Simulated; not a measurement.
Records of electronic-structure calculations.

**BeTe (model cell, started as NiAs type): phonons and vibrational spectra**

Symmetry: P6_3/mmc, No. 194, hexagonal system. The conventional cell has a = 3.804 Å, b = 3.804 Å, c = 5.971 Å, α = 90.00°, β = 90.00°, γ = 120.00°. Nearest to Be lie 6 Te at 2.66 Å. Te has 6 Be at 2.66 Å nearest. Farther neighbours and most contacts between anions are not listed.

```xyz
4
Lattice="3.8042 0.0000 0.0000 -1.9021 3.2945 0.0000 0.0000 0.0000 5.9706" Properties=species:S:1:pos:R:3 pbc="T T T"
Be    0.0000    0.0000    0.0000
Be    0.0000    0.0000    2.9853
Te    0.0000    2.1963    1.4926
Te    1.9021    1.0982    4.4779
```

* method: DFT PBEsol, scalar-relativistic, plane waves, PAW; PAW set soft_1
* program: unnamed code
* settings of one run: cutoff 420 eV, 12×12×8 k-mesh, 3×3×2 q-mesh, Methfessel-Paxton occupations, smearing width 0.2 eV, PAW set soft 1
* cost: 2 runs, 13 min in all on 4 threads of Arm Neoverse V1, shared host (the runs of this entry)
* notes: The structure was built from a prototype and need not be the compound’s stable phase. The program’s warnings: eigensolver not converged, phonon interpolation lacks quadrupole term and vibrations at or below zero. With no gap, or one that is small against the smearing, the frequencies hang on the k mesh and the smearing, most of all near Kohn anomalies. Spin-orbit coupling is left out, which can matter for the heavy elements here. The PAW files were made for PBE and serve the other functionals too. A phonon run warned that its eigensolver left some bands unconverged in a pass. The starting cell was built on a prototype and not taken from a measurement, so the phase need not exist. These are harmonic frequencies at zero temperature: anharmonic shifts, linewidths and thermal expansion are left out.
* space group (within 0.01 Å): P6_3/mmc
* volume per atom: 18.7 Å³
* electronic character: no gap on this mesh
* highest optical mode at the zone centre (no LO-TO term): 379 cm⁻¹
* lowest optical zone-centre mode: -178 cm⁻¹
* lowest mode on the q mesh (acoustic modes at Γ apart): -178 cm⁻¹
* highest frequency on the path or at a solved wavevector: 400 cm⁻¹
* imaginary modes on the 3×3×2 q mesh: yes

Modes are clearly imaginary (beyond 10i cm⁻¹) at 4 of the 6 irreducible wavevectors, most at Γ (177.7i cm⁻¹), so this structure is not a minimum of the energy. The optical modes at Γ span -178 to 379 cm⁻¹ (negative means imaginary).

[Logs are printed without paths, hosts, clocks, repeated set-up lines and the standing remarks that a program may print on its own settings, such as how far it seeks lower states.]

[Hosts, paths, dates, database ids (printed as entryN), source tags and the programs' standing remarks are cut or masked in the printed files.]
